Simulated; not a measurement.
**SnI2 (1T monolayer): spin-orbit coupling beyond the local functionals**

Aim: the spin-orbit change of the gap of SnI2 (1T monolayer).

Method: density functionals with and without spin-orbit coupling, plane waves, PAW, in the unnamed code.

## 1. Starting point

The cell holds 3 atoms: 1 Sn and 2 I. Cell: a = 4.575 Å, b = 4.575 Å, c = 30.510 Å, α = 90.0°, β = 90.0°, γ = 120.0°. Vacuum lies along c.

The structure was relaxed with PBE. The runs that relaxed it are not among those shown. Spin-orbit coupling is left out unless a step names it. The default PAW set here is soft_2. Its files were made with PBE. The Coulomb interaction is cut off across the vacuum.

## 2. HSE06, 6×6×1 mesh

This step: DFT, HSE06, plane waves, PAW.

File input.yaml:

```yaml
crystal:
  lattice:
    - [4.5754504877, 0.0, 0.0]
    - [-2.2877252439, 3.9624563561, 0.0]
    - [0.0, 0.0, 30.5097945232]
  atoms:
    - { symbol: Sn, position: [0.0, 0.0, 0.2949872374] }
    - { symbol: I, position: [0.3333333333, 0.6666666667, 0.3554831171] }
    - { symbol: I, position: [0.6666666667, 0.3333333333, 0.2344913577] }
  periodic: [true, true, false]
kpoints:
  mp_grid: { grid: [6, 6, 1] }
  band_path:
    path:
      - [0.0, 0.0, 0.0]
      - [0.5, 0.0, 0.0]
      - [0.3333333333, 0.3333333333, 0.0]
      - [0.1333333333, 0.1333333333, 0.0]
      - [0.05, 0.0, 0.0]
    npoints: 1
hamiltonian:
  xc: hse06
scf:
  occupations: { method: fixed }
  n_extra_bands: 5
output:
  eigenvalues: true
```

Command:

```console
> dft run input.yaml --threads 3 --pin off --max-ram 92160MiB --backend cuda --events-out ev --progress --plain --runs-dir out --devices 1 --max-vram 13GiB  # rebuilt from the run's record
```

Numbers of over 12 decimals in the logs are rounded to 6 here.

The log of the run:

```text
scf.n_extra_bands = 5 over 24 filled bands (N_el = 48.0): the run solves 29 bands
GPUs: using 1 of 1 available (devices: 1).
Engine: dft, x86_64-unknown-linux-gnu
Pseudopotentials: kind: paw
Pseudopotential: Sn, paw, valence charge 14, recommended cutoff 420 eV (normal), Sn.paw
Pseudopotential: I, paw, valence charge 17, recommended cutoff 420 eV (normal), I.paw
Functional definition: HSE06
  parameter a = 0.25
  parameter omega = 0.11/bohr
  exchange = pbe_x - a*pbe_x_sr(omega) + a*exact_x_sr(omega)
  correlation = pbe_c
davidson cushion auto → on  (no smearing: the cushion is to keep the highest requested band from converging to the state above it; pin scf.eigensolver.cushion to override)
device memory: the entry about to start is reckoned to put 4.3 GiB on a device that reports 46.5 GiB free (of which the cap on the GPU budget leaves the run 13.0 GiB)
GPU FFT provider: cuFFT
GPU libraries: cuBLAS 13.8.2, cuFFT 12.4.0, cuSOLVER 12.3.4
Crystal: 3 atoms, lattice volume = 553.143 Å³
Basis set: ecut = 420 eV, 10871 PW (Γ)
Bands: 29, of which v1, the nominal top of the filled ones, is band 24 counted from 1 (23 counted from 0)
Symmetry: 12 space group operations
Space group: P-3m1 (ITA 164), of the structure as read, at distance tolerance 8.2e-5 Å
k-points: 7 of 36
Non-local potential: Sn, projectors of the file, l = 0: 2, l = 1: 2, l = 2: 2, l = 3: 2
Non-local potential: I, projectors of the file, l = 0: 2, l = 1: 2, l = 2: 2, l = 3: 2
PAW form: soft (Blöchl's): semilocal exchange-correlation on the pseudo side does not see the compensation charge
PAW frozen core: Sn, regenerated for the run's functional, and the local potential with it (the file was generated under x = pbe(κ = 0.804, μ = 0.219515), c = pbe(β = 0.066725))
PAW frozen core: I, regenerated for the run's functional, and the local potential with it (the file was generated under x = pbe(κ = 0.804, μ = 0.219515), c = pbe(β = 0.066725))
PAW one-centre angular grid: Sn, 590 points (default); XC on 64 Gauss nodes
PAW one-centre angular grid: I, 590 points (default); XC on 96 Gauss nodes
Initial density: superposition of atomic densities (neutral atoms: chi_scale 0, normalization atom), corrected by the library's trained network
Initial wavefunctions: pseudopotential atomic-orbital guess
GPU buffer pool allocated for 221184 grid points (all kernels)
GPU transforms: local potential and band sums: pruned to the plane-wave sphere, on 30×32×216
Functional: x = pbe(κ = 0.804, μ = 0.219515), c = pbe(β = 0.066725), warm-up for x = pbe(κ = 0.804, μ = 0.219515) + 0.25 (exact − pbe) at short range (hse, ω = 0.207870 Å⁻¹), c = pbe(β = 0.066725); HSE06 as pw.x's `hse` composes it (authors' and Libxc's form: `xc: wpbeh`)
[...]
Frozen-core exchange: fock
SCF iter   1: F=—  HF=-21064.994097 eV  |F-HF|=—  |Δ(HF+E_count)|=         —  Δρ=1.34e-5  dr2=2.63e-6  ethr=7.50e-7  ⟨swp⟩=4.0  Hψ=491  notcnv=0
preconditioner: auto → none  [insulator: Δε(μ)=2.733 eV  Ē_g=9.886 eV  n_scr=70 (ndim 8)  ℏωp=6.7 eV  f_vac=0.757]
iter 2 solved again at ethr=3.04e-10 eV; its pass at ethr=3.86e-9 eV (dr2=1.46e-7 eV) is discarded
SCF iter   2: F=—  HF=-21064.994097 eV  |F-HF|=—  |Δ(HF+E_count)|=   2.68e-7  Δρ=4.93e-6  dr2=2.60e-7  ethr=3.04e-10  ⟨swp⟩=3.1  Hψ=1161  notcnv=0
SCF iter   3: F=-21064.994098 eV  HF=-21064.994098 eV  |F-HF|=3.75e-8  |Δ(HF+E_count)|=   7.78e-7  Δρ=3.13e-6  dr2=5.67e-8  ethr=3.04e-10  ⟨swp⟩=5.6  Hψ=718  notcnv=0
SCF 3 converged in 3 iterations: F = -21064.994098 eV  dr2 = 5.67e-8
hybrid outer 2: dexx = +8.191e-7 eV, tail = 1.37e-7 eV, Δε = 2.66e-3 eV (about 2.01e-4 eV left of the loop's levels)
device memory: the entry about to start is reckoned to put 1.5 GiB on a device that reports 40.3 GiB free (of which the cap on the GPU budget leaves the run 13.0 GiB)
NSCF: frozen V_eff on 5 k-points
hybrid SCF converged: 2 outer / 9 inner (+3 warm-up), last move |dexx| = 8.19e-7 eV, tail = 1.37e-7 eV
Stability not checked: this state was not tested for a lower state beside it, because the functional holds exact exchange (a hybrid, or Hartree-Fock), whose exchange loop this test does not read (fock_operator; see scf.lower_state_search)
Free energy (F): -21064.994098 eV
Frozen-core exchange: fock
Harris-Foulkes:  -21064.994098 eV  (|F-HF|=3.75e-8)
Internal energy: -21064.994098 eV  (E = F + TS)
E sigma→0 (E₀):  -21064.994098 eV
Fermi energy:    -6.535057 eV
--- Per-component energies (eV) ---
  E_band       = -1557.812471
  E_kinetic    = 559.009205
  E_local      = -71288.684841  (includes V_loc(G=0)·N_el)
  E_nonlocal   = -217.056634
  E_hartree    = 35510.909633
  E_xc         = -506.910674
  E_vxc        = -282.241042  (∫ρ·V_xc dr)
  E_exx        = -136.196026  (= α·E_x^exact, valence–valence)
  E_paw        = -13771.927272  (= ΣΔE_a)
  E_vpaw       = -1078.287054  (= ΣTr[D̂ρ^β])
  E_aug_tail   = -0.000015  (compensation charges beyond the density's cutoff)
  E_ewald      = 28786.318694
  E_core_change = -0.456169  (= ΣΔE_core)
  E_smearing   = -0.000000  (= −TS)
  E_closure    = 0.000000  (closes the sum)
  Σ components = -21064.994098   (vs F -21064.994098, Δ=7.28e-12)
--- Band table (eV; the first three rows and the last of 7) ---
  k-point 0: bands = [... 20 lower, -7.8691, -7.6944, -7.6944, -6.8877, -3.8016, -2.9254, -2.9254, -0.4660, ... 1 higher]
  k-point 1: bands = [... 20 lower, -8.2230, -8.0151, -7.6371, -6.5351, -3.3062, -2.7192, -2.6649, -0.2067, ... 1 higher]
  k-point 2: bands = [... 20 lower, -8.6574, -7.9476, -7.7322, -6.8556, -3.0427, -2.3013, -2.0145, -0.3203, ... 1 higher]
  k-point 6: bands = [... 20 lower, -9.3499, -8.0126, -8.0126, -6.6275, -2.2602, -2.2602, -1.7347, 1.0408, ... 1 higher]
  the weakly bound empty levels are not read free of the cell's end (exact_exchange)
```

Elapsed: 33 s, on 1 × NVIDIA H100 80GB HBM3 (shared by 6 runs) with 3 threads of AMD EPYC 7R13 (Zen 3), shared host; peak memory 2 GiB.

The column dr2 measures how far the density is from self-consistency, as an energy; F and HF (Harris–Foulkes) agree once it is small.

This step gave:

| Property | Result |
| --- | --- |
| gap | 2.703 eV |
| valence top at | k = (0.133, 0.133, 0.000) |
| conduction bottom at | Γ |
| least direct gap | 3.086 eV |
| exact-exchange fraction | 0.25 |

The gap is indirect, with the least direct gap 0.38 eV higher.

## 3. HSE06+SOC, 6×6×1 mesh

Spin-orbit coupling can split or shift the edges; a non-collinear run measures by how much.

This step: DFT, HSE06 with spin-orbit coupling, plane waves, PAW.

Changes to input.yaml since step 2:

```diff
@@ -24,3 +24,6 @@
   occupations: { method: fixed }
-  n_extra_bands: 5
+  n_extra_bands: 10
+magnetization:
+  noncollinear: true
+  spin_orbit: true
 output:
```

The log of the run:

```text
[...]
GPUs: using 1 of 1 available (devices: 1).
[...]
non-collinear run that drives no moment, with spin-orbit: no starting moment large enough to seed its density (crystal.atoms[].spin), no starting occupations that ask for one, no magnetisation constraint and no magnetic field, so the semilocal B_xc is pinned to zero
[...]
GPU FFT provider: cuFFT
GPU libraries: cuBLAS 13.8.2, cuFFT 12.4.0, cuSOLVER 12.3.4
Crystal: 3 atoms, lattice volume = 553.143 Å³
Basis set: ecut = 420 eV, 10871 PW (Γ)
Bands: 58, of which v1, the nominal top of the filled ones, is band 48 counted from 1 (47 counted from 0)
Symmetry: 12 space group operations + 12 with time reversal
[...]
k-points: 7 of 36
Projection manifold: j_resolved (fully-relativistic pseudo-atomic orbitals)
[...]
GPU buffer pool allocated for 221184 grid points (all kernels)
[...]
SCF iter   5: F=-21059.840416 eV  HF=-21059.840552 eV  |F-HF|=1.37e-4  |Δ(HF+E_count)|=   9.61e-4  Δρ=1.70e-4  dr2=1.25e-4  dr2_m=0.00e0 (ungated)  ethr=3.56e-6  |M|=0.00e0 ∫|m|=0.00e0 μB  |m|>n=0.0e0 m-floor=0.0e0 τ_xc=0.0e0  ⟨swp⟩=4.3  Hψ=1201  notcnv=0  defer=2
SCF 1 stopped early in 5 iterations: F = -21059.840416 eV  dr2 = 1.25e-4
[...]
GPU FFT provider: cuFFT
GPU libraries: cuBLAS 13.8.2, cuFFT 12.4.0, cuSOLVER 12.3.4
Projection manifold: j_resolved (fully-relativistic pseudo-atomic orbitals)
[...]
GPU buffer pool allocated for 221184 grid points (all kernels)
[...]
Frozen-core exchange: fock
SCF iter   1: F=—  HF=-21058.693923 eV  |F-HF|=—  |Δ(HF+E_count)|=         —  Δρ=1.57e-3  dr2=3.65e-2  dr2_m=0.00e0 (ungated)  ethr=2.61e-6  |M|=0.00e0 ∫|m|=0.00e0 μB  |m|>n=0.0e0 m-floor=0.0e0 τ_xc=0.0e0  β_m=0.30  ⟨swp⟩=12.6  Hψ=2164  notcnv=0
[...]
SCF iter   5: F=-21058.690775 eV  HF=-21058.690777 eV  |F-HF|=1.59e-6  |Δ(HF+E_count)|=   7.21e-5  Δρ=1.61e-5  dr2=3.24e-6  dr2_m=0.00e0 (ungated)  ethr=8.86e-8  |M|=0.00e0 ∫|m|=0.00e0 μB  |m|>n=0.0e0 m-floor=0.0e0 τ_xc=0.0e0  ⟨swp⟩=4.9  Hψ=1161  notcnv=0  defer=4
SCF 2 stopped early in 5 iterations: F = -21058.690775 eV  dr2 = 3.24e-6
hybrid outer 1: dexx = +7.814e-3 eV, tail = 6.62e-5 eV
GPU FFT provider: cuFFT
GPU libraries: cuBLAS 13.8.2, cuFFT 12.4.0, cuSOLVER 12.3.4
Projection manifold: j_resolved (fully-relativistic pseudo-atomic orbitals)
GPU buffer pool allocated for 221184 grid points (all kernels)
[...]
Frozen-core exchange: fock
SCF iter   1: F=—  HF=-21058.690424 eV  |F-HF|=—  |Δ(HF+E_count)|=         —  Δρ=1.75e-5  dr2=2.76e-6  dr2_m=0.00e0 (ungated)  ethr=6.89e-7  |M|=0.00e0 ∫|m|=0.00e0 μB  |m|>n=0.0e0 m-floor=0.0e0 τ_xc=0.0e0  β_m=0.30  ⟨swp⟩=3.7  Hψ=958  notcnv=0
[...]
SCF iter   4: F=-21058.690424 eV  HF=-21058.690424 eV  |F-HF|=5.87e-8  |Δ(HF+E_count)|=   1.04e-7  Δρ=2.34e-6  dr2=5.86e-8  dr2_m=0.00e0 (ungated)  ethr=4.87e-10  |M|=0.00e0 ∫|m|=0.00e0 μB  |m|>n=0.0e0 m-floor=0.0e0 τ_xc=0.0e0  ⟨swp⟩=4.0  Hψ=1255  notcnv=0
SCF 3 converged in 4 iterations: F = -21058.690424 eV  dr2 = 5.86e-8
[...]
NSCF: frozen V_eff on 5 k-points
[...]
Magnetization: |M| = 0.0000 μB,  M = (+0.0000, +0.0000, +0.0000) μB
Absolute magnetization: 0.0000 μB (∫|m|)
  site 0: m = (+0.0000, +0.0000, +0.0000) μB, |m| = 0.0000 μB  (R = 1.33 Å)
  site 1: m = (+0.0000, +0.0000, +0.0000) μB, |m| = 0.0000 μB  (R = 1.33 Å)
  site 2: m = (+0.0000, +0.0000, +0.0000) μB, |m| = 0.0000 μB  (R = 1.33 Å)
Free energy (F): -21058.690424 eV
Frozen-core exchange: fock
[...]
Internal energy: -21058.690424 eV  (E = F + TS)
E sigma→0 (E₀):  -21058.690424 eV
Fermi energy:    -6.430271 eV
[...]
--- Band table (eV; the first three rows and the last of 7) ---
  k-point 0: bands = [... 44 lower, -7.3279, -7.3279, -6.7295, -6.7295, -3.8910, -3.8910, -3.0716, -3.0716, ... 6 higher]
  k-point 1: bands = [... 44 lower, -7.4698, -7.4698, -6.4303, -6.4303, -3.3940, -3.3940, -2.7312, -2.7312, ... 6 higher]
  k-point 2: bands = [... 44 lower, -7.4936, -7.4936, -6.7302, -6.7302, -3.1011, -3.1011, -2.2520, -2.2520, ... 6 higher]
  k-point 6: bands = [... 44 lower, -7.8921, -7.8921, -6.5637, -6.5637, -2.3432, -2.3432, -2.1703, -2.1703, ... 6 higher]
  the weakly bound empty levels are not read free of the cell's end (exact_exchange)
```

The job ended after 5.8 min (1 × NVIDIA H100 80GB HBM3 (shared by 6 runs) with 3 threads; peak memory 3.9 GiB).

Numbers from this step:

* gap: 2.528 eV
* valence top at: k = (0.133, 0.133, 0.000)
* conduction bottom at: Γ
* least direct gap: 2.839 eV
* exact-exchange fraction: 0.25

The gap stands −0.17 eV against HSE06.

## 4. Together

Times are wall times on 1 × NVIDIA H100 80GB HBM3 (shared by 6 runs) with 3 threads of AMD EPYC 7R13 (Zen 3), shared host, good to a factor of about two.

```csv
level,gap (eV),with coupling (eV),change (eV),time,with coupling
HSE06,2.70,2.53,−0.17,33 s,5.8 min
```

## 5. Summary of results

```yaml
hse06: 2.70 eV
hse06_soc: 2.53 eV
```

**Reading.** Spin-orbit coupling changes the gap by −0.17 eV and the least direct gap by −0.25 eV.

[Paths, hosts, dates, memory and timing lines, banners, echoed tables and standing remarks are left out of the program output.]

[Logs are printed without paths, hosts, clocks, repeated set-up lines and the standing remarks that a program may print on its own settings, such as how far it seeks lower states.]

[Runs of the session that timed out or met a known fault of the program may be left out.]

[Cells called generated may have been cut or substituted from an entry of the Crystallography Open Database or the Materials Project.]

[Hosts, paths, dates, database ids (printed as entryN), source tags and the programs' standing remarks are cut or masked in the printed files.]
